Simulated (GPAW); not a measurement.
Consider Mo on a W site in WS2 (monolayer).

```cif
data_structure
_symmetry_space_group_name_H-M 'P 1'
_symmetry_Int_Tables_number 1
_cell_length_a 8.4135
_cell_length_b 8.4135
_cell_length_c 12.7400
_cell_angle_alpha 90.000
_cell_angle_beta 90.000
_cell_angle_gamma 60.000
_cell_volume 781.00
loop_
_atom_site_label
_atom_site_type_symbol
_atom_site_fract_x
_atom_site_fract_y
_atom_site_fract_z
_atom_site_occupancy
Mo1 Mo 0.00000 0.00000 0.50000 1
W2 W 0.28551 0.14296 0.50000 1
W3 W 0.14296 0.57153 0.50000 1
W4 W 0.57153 0.28551 0.50000 1
W5 W 0.42844 0.71420 0.50000 1
W6 W 0.85736 0.42844 0.50000 1
W7 W 0.71420 0.85736 0.50000 1
S8 S 0.76186 0.04763 0.62327 1
S9 S 0.04763 0.19051 0.62327 1
S10 S 0.90477 0.61906 0.62333 1
S11 S 0.33333 0.33333 0.62332 1
S12 S 0.19051 0.76186 0.62327 1
S13 S 0.61906 0.47617 0.62333 1
S14 S 0.47617 0.90477 0.62333 1
S15 S 0.76186 0.04763 0.37673 1
S16 S 0.04763 0.19051 0.37673 1
S17 S 0.90477 0.61906 0.37667 1
S18 S 0.33333 0.33333 0.37668 1
S19 S 0.19051 0.76186 0.37673 1
S20 S 0.61906 0.47617 0.37667 1
S21 S 0.47617 0.90477 0.37667 1
```

Absorber: atom 1, with 6 S at 2.42 Å (trigonal prismatic; the defect atom itself). Method: GPAW, PBE, excited-electron core hole (neutral cell), 21-atom cell with 8.4 Å between holes, 2×2×1 k points, dipole transitions, Gaussian full width 1.78 eV up to 4 eV, rising linearly to 3.5 eV at 25 eV, without spin-orbit coupling.

**Question.** What does the Mo L₃ edge look like?

Main maxima up to 20 eV above the zero (height): 0.6 eV (6.38) and 9.4 eV (0.84). At an L edge the dipole rule selects empty d (and weakly s) states on the absorber, and the strong line at the onset measures the empty part of its d band. 

The Mo L₃ spectrum (energy from the bottom of the conduction band, which holds the excited electron; intensity scaled to a mean of 1 over the first 20 eV):

```csv
E (eV),isotropic,ε ∥ x,ε ∥ z
-2.00,0.06,0.07,0.05
-1.25,0.70,0.79,0.54
-0.50,3.11,3.36,2.61
0.25,6.04,6.16,5.80
1.00,5.62,5.33,6.20
1.75,2.89,2.59,3.50
2.50,1.20,1.03,1.54
3.25,0.59,0.48,0.80
4.00,0.31,0.29,0.35
4.75,0.27,0.32,0.18
5.50,0.37,0.44,0.23
6.25,0.51,0.58,0.37
7.00,0.66,0.70,0.58
7.75,0.74,0.75,0.72
8.50,0.79,0.79,0.78
9.25,0.83,0.84,0.81
10.00,0.82,0.84,0.78
10.75,0.74,0.75,0.70
11.50,0.66,0.67,0.64
12.25,0.62,0.62,0.61
13.00,0.58,0.57,0.60
13.75,0.53,0.51,0.57
14.50,0.50,0.48,0.54
15.25,0.48,0.46,0.51
16.00,0.44,0.44,0.46
16.75,0.40,0.40,0.41
17.50,0.37,0.38,0.36
18.25,0.38,0.39,0.34
19.00,0.42,0.45,0.35
19.75,0.49,0.53,0.40
20.50,0.55,0.58,0.48
21.25,0.57,0.59,0.54
```

Only the L₃ part is meant: spin–orbit coupling of the core level isn't computed and the L₂ copy isn't added. The script folds with a Gaussian, whereas the core hole's own line is a Lorentzian, so the onset is too steep and the first peak too high. Some eV above the zero the states pass the vacuum level, and features normal to the sheet may then be states of the box. In so small a cell the defects form an ordered array, and no site is far from one. The mesh is coarse (0.43 Å⁻¹ between points), so small maxima may be mesh ripples.

What the underlying runs cost (GPAW, PBE, MoW6S14, 21 atoms, k-mesh 2×2×1, cutoff 400 eV), all on 4 MPI ranks of Arm Neoverse V2, shared host:

| run | spectrum's k-mesh | empty bands | core hole | wall time |
| --- | --- | --- | --- | --- |
| SCF | – | – | – | 71 s |
| core-level spectrum | 2×2×1 | 253 | XCH | 4.6 min |

[Banner, clock and machine lines of the logs are left out without a mark of their own.]

[Logs are printed without paths, hosts, clocks, repeated set-up lines and the standing remarks that a program may print on its own settings, such as how far it seeks lower states.]

[Hosts, paths, dates, database ids (printed as entryN), source tags and the programs' standing remarks are cut or masked in the printed files.]

[Lists of maxima count a maximum above −3 eV only where it reaches 4 % of the highest in the window and stands out from its surroundings by 2 % of it (1.5 % where it reaches 55 %); shoulders and weaker maxima are passed over, and of the rest the first, up to two pre-edge ones and the few strongest are named.]
